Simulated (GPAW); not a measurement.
Entries from a set of simulations; values are calculated unless marked as measured.

Ti2NCl2 MXene monolayer in an electric field. The cell holds 5 atoms: 2 Cl, 2 Ti and 1 N. Cell: a = 3.211 Å, b = 3.211 Å, c = 19.436 Å, α = 90.0°, β = 90.0°, γ = 120.0°. Vacuum lies along c. The calculation used GPAW, PAW setups; slab in vacuum (and 2 further levels or steps) in GPAW 26.7.0, with mode pw, cutoff 500 eV, PBE, k mesh (12, 12), fermi-dirac smearing, smearing width 0.05 eV, nbands 160, dipole on, probe 4.8 Å, vac 7 Å in one of its runs. The work function, upper and lower face is 4.289 and 4.300 eV and the dipole along the normal is 5.5e-4 e Å. The induced dipole per field is 0.336 e Å per V/Å. The out-of-plane polarisability per area, α/(ε0 A) is 6.82 Å. It took 10 runs, 21 min in all on 1 thread of AMD EPYC 9B45 (Zen 5), shared host (the runs of this entry). The field induces 0.336 e Å per V/Å, a polarisable thickness α/(ε0 A) of 6.82 Å beside 5.44 Å between the outermost nuclei. A perfect conductor would give the distance between its two image planes; a dielectric of thickness t gives t(1 - 1/ε). The induced dipole is linear in the field over this range. This run has no spin polarisation, although Ti can carry a moment. The cell holds an odd number of electrons, so without spin polarisation it must come out metallic and without a moment, whatever its true state. The layer's cell and atoms come from the relaxation; spin-orbit coupling and temperature are left out.

[Hosts, paths, dates, database ids (printed as entryN), source tags and the programs' standing remarks are cut or masked in the printed files.]
